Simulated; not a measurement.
# Cr(100) / 5 layers LiH / Cr(100) under bias

How does Cr(100) / 5 layers LiH / Cr(100) conduct as the bias rises, and where does the voltage fall?

Program: an electronic-structure code. Level of theory: plane-wave DFT, PBE+D3(BJ), PAW files; relaxation of a short slab with its lowest layers held; PAW set soft_1, in the first sound run; inputs show where later runs differ. Results are calculated unless marked as measured.

### Step 1. Starting point

The cell holds 18 atoms: 8 Cr, 5 H and 5 Li. Its edges and angles: a = 2.884 Å, b = 2.884 Å, c = 35.424 Å, α = 90.0°, β = 90.0°, γ = 90.0°. It derives from LiH and Cr. Vacuum lies along c.

### Step 2. Relaxation of a short slab

The distances at the junction aren't known in advance. A short slab of four layers a side finds them cheaply; its lowest layers are held. D3(BJ) dispersion is added in case the barrier binds weakly; it also acts between the metal's atoms, where it tends to overbind.

input.yaml

```yaml
crystal:
  lattice:
    - [2.8839, 0.0, 0.0]
    - [0.0, 2.8839, 0.0]
    - [0.0, 0.0, 35.4243398269]
  atoms:
    - { symbol: Cr, position: [0.5, 0.5, 0.1693750689] }
    - { symbol: Cr, position: [0.0, 0.0, 0.2100801324] }
    - { symbol: Cr, position: [0.5, 0.5, 0.2507851958] }
    - { symbol: Cr, position: [0.0, 0.0, 0.2914902593] }
    - { symbol: H, position: [0.0, 0.0, 0.3422679262] }
    - { symbol: Li, position: [0.5, 0.5, 0.3422679262] }
    - { symbol: H, position: [0.5, 0.5, 0.3999620795] }
    - { symbol: Li, position: [0.0, 0.0, 0.3999620795] }
    - { symbol: H, position: [0.0, 0.0, 0.4576562328] }
    - { symbol: Li, position: [0.5, 0.5, 0.4576562328] }
    - { symbol: H, position: [0.5, 0.5, 0.515350386] }
    - { symbol: Li, position: [0.0, 0.0, 0.515350386] }
    - { symbol: H, position: [0.0, 0.0, 0.5730445393] }
    - { symbol: Li, position: [0.5, 0.5, 0.5730445393] }
    - { symbol: Cr, position: [0.0, 0.0, 0.6238222063] }
    - { symbol: Cr, position: [0.5, 0.5, 0.6645272697] }
    - { symbol: Cr, position: [0.0, 0.0, 0.7052323332] }
    - { symbol: Cr, position: [0.5, 0.5, 0.7459373966] }
kpoints:
  mp_grid: { grid: [9, 9, 1] }
hamiltonian:
  xc: pbe
  dispersion: d3bj
  pseudopotentials: { kind: paw, paw: { folder: soft_1 } }
scf:
  occupations: { method: fermi_dirac, width: 0.1 }
relax:
  f_tol: 0.03
  max_steps: 80
  constraints: [{ sites: [0, 1] }]
output:
  write_potential: true
  write_density: true
  volumetric_format: npy
```

Launch:

```
> dft run input.yaml --threads 4 --pin off --max-ram 15360MiB --backend cpu --events-out ev --progress --plain --runs-dir out
```

Numbers of over 12 decimals in the logs are rounded to 6 here.

The program printed:

```text
Warning: crystal.symmetry: narrowed to the stabiliser of the relax constraints — unitary ops 16 → 8; lowered at sites 0, 1, 16, 17 (the operations that carried what is held of a site onto what its image site leaves free; the constrained walk keeps no symmetry that its constraints do not admit)
Engine: dft, x86_64-unknown-linux-gnu
Pseudopotentials: kind: paw
Pseudopotential: Cr, paw, valence charge 14, recommended cutoff 420 eV (normal), soft_1/Cr.paw
Pseudopotential: H, paw, valence charge 1, recommended cutoff 420 eV (normal), soft_1/H.paw
Pseudopotential: Li, paw, valence charge 3, recommended cutoff 420 eV (normal), soft_1/Li.paw
Functional definition: PBE
  parameter kappa = 0.804
  parameter beta = 0.066725
  exchange = pbe_x(kappa = kappa, mu = beta*pi^2/3)
  correlation = pbe_c(beta = beta)
Crystal: 18 atoms, lattice volume = 294.620 Å³
Basis set: ecut = 420 eV, 5739 PW (Γ), exchange–correlation on 40×40×480 points (8 copies of the dense FFT grid, shifted against one another)
Bands: 84, of which v1, the nominal top of the filled ones, is band 66 counted from 1 (65 counted from 0)
Symmetry: 8 space group operations
k-points: 15 of 81
Non-local potential: Cr, projectors of the file, l = 0: 3, l = 1: 2, l = 2: 3, l = 3: 1
Non-local potential: H, projectors of the file, l = 0: 2, l = 1: 1
Non-local potential: Li, projectors of the file, l = 0: 3, l = 1: 2, l = 2: 1
PAW form: soft (Blöchl's): semilocal exchange-correlation on the pseudo side does not see the compensation charge
PAW one-centre angular grid: Cr, 590 points (default); XC on 64 Gauss nodes
PAW one-centre angular grid: H, 110 points (default); XC on 64 Gauss nodes
PAW one-centre angular grid: Li, 110 points (default); XC on 96 Gauss nodes
Initial density: superposition of atomic densities (neutral atoms: chi_scale 0, normalization atom)
Initial wavefunctions: pseudopotential atomic-orbital guess
Functional: x = pbe(κ = 0.804, μ = 0.219515), c = pbe(β = 0.066725)
SCF iter   1: F=—  HF=-28148.672857 eV  |F-HF|=—  |Δ(HF+E_count)|=         —  Δρ=1.83e-1  dr2=5.61e2  ethr=3.10e-3  ⟨swp⟩=10.8  Hψ=6427  notcnv=0
preconditioner: auto → LDOS  [metal: Δε(μ)=0.026 eV  Ē_g=4.897 eV  σ=0.100 eV  W_gap=0.06  n_scr=70 (ndim 8)  ℏωp=16.5 eV  f_vac=0.327  D(μ)=7.96/eV (n_scr^D=44)  β→1.0]
SCF iter   2: F=—  HF=-28199.831807 eV  |F-HF|=—  |Δ(HF+E_count)|=    5.12e1  Δρ=4.00e-1  dr2=1.98e3  ethr=3.10e-3  ⟨swp⟩=10.5  Hψ=7271  notcnv=0  defer=6  recentre
SCF iter   3: F=—  HF=-28158.773772 eV  |F-HF|=—  |Δ(HF+E_count)|=    4.11e1  Δρ=1.16e-1  dr2=1.10e3  ethr=3.10e-3  ⟨swp⟩=8.0  Hψ=5398  notcnv=0  defer=2
SCF iter   4: F=—  HF=-28128.382531 eV  |F-HF|=—  |Δ(HF+E_count)|=    3.04e1  Δρ=7.08e-2  dr2=3.09e1  ethr=3.10e-3  ⟨swp⟩=4.1  Hψ=3529  notcnv=0
SCF iter   5: F=—  HF=-28127.419476 eV  |F-HF|=—  |Δ(HF+E_count)|=   9.63e-1  Δρ=2.29e-2  dr2=2.70e0  ethr=3.10e-3  ⟨swp⟩=2.5  Hψ=1702  notcnv=0
SCF iter   6: F=—  HF=-28127.302826 eV  |F-HF|=—  |Δ(HF+E_count)|=   1.17e-1  Δρ=1.36e-2  dr2=5.88e0  ethr=2.05e-3  ⟨swp⟩=3.6  Hψ=1978  notcnv=0
SCF iter   7: F=—  HF=-28127.270594 eV  |F-HF|=—  |Δ(HF+E_count)|=   3.22e-2  Δρ=4.53e-3  dr2=1.31e0  ethr=2.05e-3  ⟨swp⟩=2.0  Hψ=1619  notcnv=0
SCF iter   8: F=—  HF=-28127.225225 eV  |F-HF|=—  |Δ(HF+E_count)|=   4.54e-2  Δρ=3.84e-3  dr2=1.13e0  ethr=9.89e-4  ⟨swp⟩=1.7  Hψ=1274  notcnv=0  defer=1
SCF iter   9: F=—  HF=-28127.167860 eV  |F-HF|=—  |Δ(HF+E_count)|=   5.74e-2  Δρ=2.77e-3  dr2=6.08e-1  ethr=8.53e-4  ⟨swp⟩=2.1  Hψ=1542  notcnv=0
SCF iter  10: F=—  HF=-28127.120044 eV  |F-HF|=—  |Δ(HF+E_count)|=   4.78e-2  Δρ=2.10e-3  dr2=3.60e-1  ethr=4.61e-4  ⟨swp⟩=2.2  Hψ=1430  notcnv=0
SCF iter  11: F=—  HF=-28127.082363 eV  |F-HF|=—  |Δ(HF+E_count)|=   3.77e-2  Δρ=1.20e-3  dr2=6.05e-2  ethr=2.73e-4  ⟨swp⟩=2.8  Hψ=1667  notcnv=0
SCF iter  12: F=—  HF=-28127.074592 eV  |F-HF|=—  |Δ(HF+E_count)|=   7.77e-3  Δρ=6.66e-4  dr2=2.93e-3  ethr=4.58e-5  ⟨swp⟩=3.1  Hψ=2241  notcnv=0
SCF iter  13: F=—  HF=-28127.074553 eV  |F-HF|=—  |Δ(HF+E_count)|=   3.84e-5  Δρ=2.96e-4  dr2=4.23e-4  ethr=2.22e-6  ⟨swp⟩=2.1  Hψ=1856  notcnv=0
SCF iter  14: F=—  HF=-28127.074536 eV  |F-HF|=—  |Δ(HF+E_count)|=   1.75e-5  Δρ=1.16e-4  dr2=5.11e-5  ethr=3.20e-7  ⟨swp⟩=2.0  Hψ=1644  notcnv=0
SCF iter  15: F=-28127.074534 eV  HF=-28127.074535 eV  |F-HF|=7.18e-7  |Δ(HF+E_count)|=   1.37e-6  Δρ=3.50e-5  dr2=3.98e-6  ethr=1.70e-8  ⟨swp⟩=12.7  Hψ=11120  notcnv=0
SCF 1 converged in 15 iterations: F = -28127.074534 eV  dr2 = 3.98e-6
  greatest PAW one-centre occupation: 1.000 electrons in one spin orbital (limit 2), on the Cr atom at site 1 (counted from 0), in its partial waves of l = 0
relax step   1: F+E_penalty+E_count = -28127.07453386 eV  Δ(F+E_penalty+E_count) = +0.000e0 eV  max|allowed force component| = 1.566e0 eV/Å  Δτ_max = 0.0000 Å  (15 SCF iters, dr2 threshold 2.25e-5 eV, accepted)
Initial density: handed on by an earlier stage of this run
Initial wavefunctions: those handed on with the density
SCF iter   1: F=—  HF=-28127.787460 eV  |F-HF|=—  |Δ(HF+E_count)|=         —  Δρ=3.92e-2  dr2=1.88e1  ethr=3.10e-3  ⟨swp⟩=5.8  Hψ=3251  notcnv=0
preconditioner: auto → LDOS  [metal: Δε(μ)=0.019 eV  Ē_g=3.666 eV  σ=0.100 eV  W_gap=0.05  n_scr=70 (ndim 8)  ℏωp=16.5 eV  f_vac=0.337  D(μ)=15.41/eV (n_scr^D=134)  β→1.0]
SCF iter   2: F=—  HF=-28127.547879 eV  |F-HF|=—  |Δ(HF+E_count)|=   2.40e-1  Δρ=1.77e-2  dr2=1.26e0  ethr=3.10e-3  ⟨swp⟩=2.1  Hψ=1676  notcnv=0
SCF iter   3: F=—  HF=-28127.506177 eV  |F-HF|=—  |Δ(HF+E_count)|=   4.17e-2  Δρ=1.09e-2  dr2=5.64e-1  ethr=9.56e-4  ⟨swp⟩=2.2  Hψ=1825  notcnv=0
SCF iter   4: F=—  HF=-28127.487407 eV  |F-HF|=—  |Δ(HF+E_count)|=   1.88e-2  Δρ=1.54e-3  dr2=8.25e-3  ethr=4.27e-4  ⟨swp⟩=2.3  Hψ=1646  notcnv=0
SCF iter   5: F=—  HF=-28127.487149 eV  |F-HF|=—  |Δ(HF+E_count)|=   2.58e-4  Δρ=6.14e-4  dr2=4.76e-3  ethr=6.25e-6  ⟨swp⟩=2.0  Hψ=1659  notcnv=0
SCF iter   6: F=—  HF=-28127.487209 eV  |F-HF|=—  |Δ(HF+E_count)|=   5.99e-5  Δρ=2.89e-4  dr2=4.60e-4  ethr=3.61e-6  ⟨swp⟩=1.3  Hψ=1264  notcnv=0
SCF iter   7: F=—  HF=-28127.487252 eV  |F-HF|=—  |Δ(HF+E_count)|=   4.25e-5  Δρ=1.14e-4  dr2=6.77e-5  ethr=7.58e-8  ⟨swp⟩=10.5  Hψ=10589  notcnv=0
SCF iter   8: F=-28127.487228 eV  HF=-28127.487261 eV  |F-HF|=3.32e-5  |Δ(HF+E_count)|=   9.18e-6  Δρ=7.13e-5  dr2=3.78e-5  ethr=5.13e-8  ⟨swp⟩=11.5  Hψ=10489  notcnv=0
SCF 2 converged in 8 iterations: F = -28127.487228 eV  dr2 = 3.78e-5
  greatest PAW one-centre occupation: 1.000 electrons in one spin orbital (limit 2), on the Cr atom at site 16 (counted from 0), in its partial waves of l = 0
[...]
SCF 3 converged in 8 iterations: F = -28127.754496 eV  dr2 = 3.20e-5
  greatest PAW one-centre occupation: 1.000 electrons in one spin orbital (limit 2), on the Cr atom at site 2 (counted from 0), in its partial waves of l = 0
relax step   3: F+E_penalty+E_count = -28127.75449560 eV  Δ(F+E_penalty+E_count) = -2.673e-1 eV  max|allowed force component| = 5.022e-1 eV/Å  Δτ_max = 0.1942 Å  (8 SCF iters, dr2 threshold 1.00e-4 eV, accepted)
[...]
relax step   4: F+E_penalty+E_count = -28127.82241544 eV  Δ(F+E_penalty+E_count) = -6.792e-2 eV  max|allowed force component| = 2.326e-1 eV/Å  Δτ_max = 0.2000 Å  (11 SCF iters, dr2 threshold 3.66e-5 eV, accepted)
[...]
relax step   5: F+E_penalty+E_count = -28127.86656251 eV  Δ(F+E_penalty+E_count) = -4.415e-2 eV  max|allowed force component| = 1.186e-1 eV/Å  Δτ_max = 0.1944 Å  (11 SCF iters, dr2 threshold 7.86e-6 eV, accepted)
[...]
relax step   6: F+E_penalty+E_count = -28127.88927554 eV  Δ(F+E_penalty+E_count) = -2.271e-2 eV  max|allowed force component| = 1.946e-1 eV/Å  Δτ_max = 0.1953 Å  (11 SCF iters, dr2 threshold 3.02e-6 eV, accepted)
[...]
relax step   7: F+E_penalty+E_count = -28127.92517391 eV  Δ(F+E_penalty+E_count) = -3.590e-2 eV  max|allowed force component| = 5.884e-2 eV/Å  Δτ_max = 0.1918 Å  (11 SCF iters, dr2 threshold 9.84e-6 eV, accepted)
[...]
relax step   8: F+E_penalty+E_count = -28127.93312655 eV  Δ(F+E_penalty+E_count) = -7.953e-3 eV  max|allowed force component| = 5.064e-2 eV/Å  Δτ_max = 0.1883 Å  (12 SCF iters, accepted)
SCF iter   1: F=—  HF=-28127.935734 eV  |F-HF|=—  |Δ(HF+E_count)|=         —  Δρ=3.48e-3  dr2=1.50e-1  ethr=1.12e-3  ⟨swp⟩=2.0  Hψ=1749  notcnv=0
preconditioner: auto → LDOS  [metal: Δε(μ)=0.020 eV  Ē_g=3.811 eV  σ=0.100 eV  W_gap=0.05  n_scr=70 (ndim 8)  ℏωp=16.5 eV  f_vac=0.367  D(μ)=14.38/eV (n_scr^D=124)  β→1.0]
SCF iter   2: F=—  HF=-28127.933978 eV  |F-HF|=—  |Δ(HF+E_count)|=   1.76e-3  Δρ=2.42e-3  dr2=2.62e-2  ethr=1.13e-4  ⟨swp⟩=1.1  Hψ=1457  notcnv=0
SCF iter   3: F=—  HF=-28127.933524 eV  |F-HF|=—  |Δ(HF+E_count)|=   4.54e-4  Δρ=1.18e-3  dr2=6.96e-3  ethr=1.99e-5  ⟨swp⟩=2.0  Hψ=1423  notcnv=0
SCF iter   4: F=—  HF=-28127.933333 eV  |F-HF|=—  |Δ(HF+E_count)|=   1.90e-4  Δρ=1.28e-4  dr2=7.71e-5  ethr=5.27e-6  ⟨swp⟩=1.8  Hψ=1295  notcnv=0
SCF iter   5: F=—  HF=-28127.933642 eV  |F-HF|=—  |Δ(HF+E_count)|=   3.08e-4  Δρ=5.15e-5  dr2=2.68e-5  ethr=5.84e-8  ⟨swp⟩=2.3  Hψ=1729  notcnv=0
SCF iter   6: F=—  HF=-28127.933645 eV  |F-HF|=—  |Δ(HF+E_count)|=   3.16e-6  Δρ=2.31e-5  dr2=3.55e-6  ethr=2.03e-8  ⟨swp⟩=1.4  Hψ=1293  notcnv=0
SCF iter   7: F=—  HF=-28127.933646 eV  |F-HF|=—  |Δ(HF+E_count)|=   1.19e-6  Δρ=9.44e-6  dr2=5.05e-7  ethr=2.69e-9  ⟨swp⟩=2.1  Hψ=1694  notcnv=0
SCF iter   8: F=—  HF=-28127.933646 eV  |F-HF|=—  |Δ(HF+E_count)|=   6.40e-8  Δρ=5.16e-6  dr2=1.31e-7  ethr=7.58e-11  ⟨swp⟩=9.8  Hψ=7764  notcnv=0
SCF iter   9: F=-28127.933646 eV  HF=-28127.933646 eV  |F-HF|=5.29e-8  |Δ(HF+E_count)|=   2.74e-8  Δρ=2.76e-6  dr2=6.21e-8  ethr=7.58e-11  ⟨swp⟩=9.3  Hψ=7311  notcnv=0
SCF 9 converged in 9 iterations: F = -28127.933646 eV  dr2 = 6.21e-8
relax step   9: F+E_penalty+E_count = -28127.93364628 eV  Δ(F+E_penalty+E_count) = -5.197e-4 eV  max|allowed force component| = 1.249e-2 eV/Å  Δτ_max = 0.0132 Å  (9 SCF iters, accepted)
NSCF: frozen V_eff on 15 k-points
the band table was solved once a step of the walk had ended and its energy, with any forces and stress, was formed, with the checks that follow a solve (5527 applications of the Hamiltonian). They found nothing against the state; the energy, forces and stress were not computed again (output.eigenvalues in the input reference)
WARN: The output density's exchange-correlation potential varies sharply where the density is thin. Do not read a vacuum level from v_tot or v_xc, or from such a field of the output density. On a cell that repeats whose density bears no net charge and no dipole along the vacuum's axis use v_es (v_loc + v_h of the components); under efield.dipole_correction with no amplitude use v_es + v_field, which holds any externa [...]
SCF converged after 9 iterations
Free energy (F): -28127.933646 eV
Harris-Foulkes:  -28127.933646 eV  (|F-HF|=5.29e-8)
Internal energy: -28127.469857 eV  (E = F + TS)
E sigma→0 (E₀):  -28127.701752 eV
Entropy (-TS):   -0.463789 eV (-25.766 meV/atom)
Fermi energy:    5.192591 eV
--- Per-component energies (eV) ---
  E_band       = -3109.113667
  E_kinetic    = 2577.732059
  E_local      = -146578.853116  (includes V_loc(G=0)·N_el)
  E_nonlocal   = 249.399561
  E_hartree    = 72099.670482
  E_xc         = -1016.592716
  E_vxc        = -1295.538288  (∫ρ·V_xc dr)
  E_paw        = -9878.737335  (= ΣΔE_a)
  E_vpaw       = -2261.199429  (= ΣTr[D̂ρ^β])
  E_aug_tail   = 0.002529  (compensation charges beyond the density's cutoff)
  E_ewald      = 54424.637644
  E_disp       = -4.728964  (pairwise vdW)
  E_smearing   = -0.463789  (= −TS)
  E_closure    = 0.000000  (closes the sum)
  Σ components = -28127.933646   (vs F -28127.933646, Δ=0.00e0)
--- Forces (eV/Å), atoms counted from 1 ---
  atom   1  Cr     0.00000000     0.00000000     1.81842645
  atom   2  Cr    -0.00000000    -0.00000000    -1.82137080
  atom   3  Cr     0.00000000    -0.00000000     0.01249029
  atom   4  Cr    -0.00000000     0.00000000    -0.00889169
  atom   5  H      0.00000000    -0.00000000     0.00044455
  atom   6  Li    -0.00000000     0.00000000    -0.00146968
  atom   7  H      0.00000000     0.00000000     0.00491568
  atom   8  Li    -0.00000000    -0.00000000    -0.00605114
  atom   9  H     -0.00000000     0.00000000    -0.00159614
  atom  10  Li    -0.00000000    -0.00000000    -0.00140712
  atom  11  H      0.00000000     0.00000000     0.00607987
  atom  12  Li    -0.00000000    -0.00000000    -0.00575239
  atom  13  H      0.00000000     0.00000000     0.00087005
  atom  14  Li    -0.00000000    -0.00000000    -0.00140135
  atom  15  Cr     0.00000000     0.00000000     0.00988037
  atom  16  Cr    -0.00000000     0.00000000    -0.00119242
  atom  17  Cr    -0.00000000    -0.00000000    -0.00049208
  atom  18  Cr    -0.00000000     0.00000000    -0.00333941
  max |Σ_I F_I| component: 1.43e-4 eV/Å
--- Band table (eV; the first three rows and the last of 15) ---
  k-point 0: bands = [... 62 lower, 5.0253, 5.0329, 5.0329, 5.0910, 5.0910, 5.0931, 5.5821, 5.6073, ... 14 higher]
  k-point 1: bands = [... 62 lower, 4.9940, 5.0721, 5.1230, 5.1704, 5.2534, 5.2937, 5.3559, 5.5517, ... 14 higher]
  k-point 2: bands = [... 62 lower, 4.7244, 5.0165, 5.0221, 5.0911, 5.1666, 5.2661, 5.6937, 5.9231, ... 14 higher]
  k-point 14: bands = [... 62 lower, 5.2629, 5.3219, 5.4603, 5.5259, 6.0387, 6.1962, 6.2368, 6.3262, ... 14 higher]
--- Relaxed structure (9 steps of the walk, 9 accepted, 0 SCFs on fresh bases) ---
  F+E_penalty+E_count = -28127.93364628 eV   max|allowed force component| = 1.249e-2 eV/Å
  atoms:
    - { symbol: Cr, position: [0.5, 0.5, 0.169375] }
    - { symbol: Cr, position: [0.0, 0.0, 0.210080] }
    - { symbol: Cr, position: [0.5, 0.5, 0.251743] }
    - { symbol: Cr, position: [-1.32958533108102e-17, 0.0, 0.285919] }
    - { symbol: H, position: [-1.498419242226646e-17, 0.0, 0.335989] }
    - { symbol: Li, position: [0.5, 0.5, 0.335824] }
    - { symbol: H, position: [0.5, 0.5, 0.389309] }
    - { symbol: Li, position: [-2.470749701137235e-17, 0, 0.389609] }
    - { symbol: H, position: [-3.4164193360130655e-17, 0.0, 0.443341] }
    - { symbol: Li, position: [0.5, 0.5, 0.443365] }
    - { symbol: H, position: [0.5, 0.5, 0.497247] }
    - { symbol: Li, position: [-4.346570435286929e-17, 0, 0.497138] }
    - { symbol: H, position: [-5.351148353675852e-17, 0, 0.550622] }
    - { symbol: Li, position: [0.5, 0.5, 0.550682] }
    - { symbol: Cr, position: [-5.508283357800384e-17, 0, 0.600742] }
    - { symbol: Cr, position: [0.5, 0.5, 0.632429] }
    - { symbol: Cr, position: [-6.502311738985604e-17, 0, 0.677987] }
    - { symbol: Cr, position: [0.5, 0.5, 0.709731] }
```

Elapsed: 1.9 min, on 4 threads of Intel Xeon Platinum 8488C (Sapphire Rapids), shared host; peak memory 0.96 GiB; 7.2 min of CPU time.

This run has no spin polarisation, although Cr can carry a moment.

The steps of the relaxation:

```
step  energy less that of the first step (eV)  largest force component (eV/Å)
   1                                   0.0000                          1.5661
   2                                  -0.4127                          1.3182
   3                                  -0.6800                          0.5022
   4                                  -0.7479                          0.2326
   5                                  -0.7920                          0.1186
   6                                  -0.8147                          0.1946
   7                                  -0.8506                          0.0588
   8                                  -0.8586                          0.0506
   9                                  -0.8591                          0.0125
```

The atoms that moved most (Å):

```
atom     dx     dy      dz  length
Cr18  0.000  0.000  -1.283   1.283
Cr16  0.000  0.000  -1.137   1.137
Cr17  0.000  0.000  -0.965   0.965
Cr15  0.000  0.000  -0.818   0.818
 H13  0.000  0.000  -0.794   0.794
Li14  0.000  0.000  -0.792   0.792
Li12  0.000  0.000  -0.645   0.645
 H11  0.000  0.000  -0.641   0.641
```

Numbers from this step:

* free energy: -28127.9336 eV
* energy at zero smearing: -28127.7018 eV
* Fermi energy: 5.193 eV

One spacing between layers goes from 1.44 Å at the start to 1.12 Å. The largest force component on a free atom ends at 0.012 eV/Å, under the tolerance of 0.03, after 9 steps.

[end of part 1 of 2]

[Logs are printed without paths, hosts, clocks, repeated set-up lines and the standing remarks that a program may print on its own settings, such as how far it seeks lower states.]

[Hosts, paths, dates, database ids (printed as entryN), source tags and the programs' standing remarks are cut or masked in the printed files.]
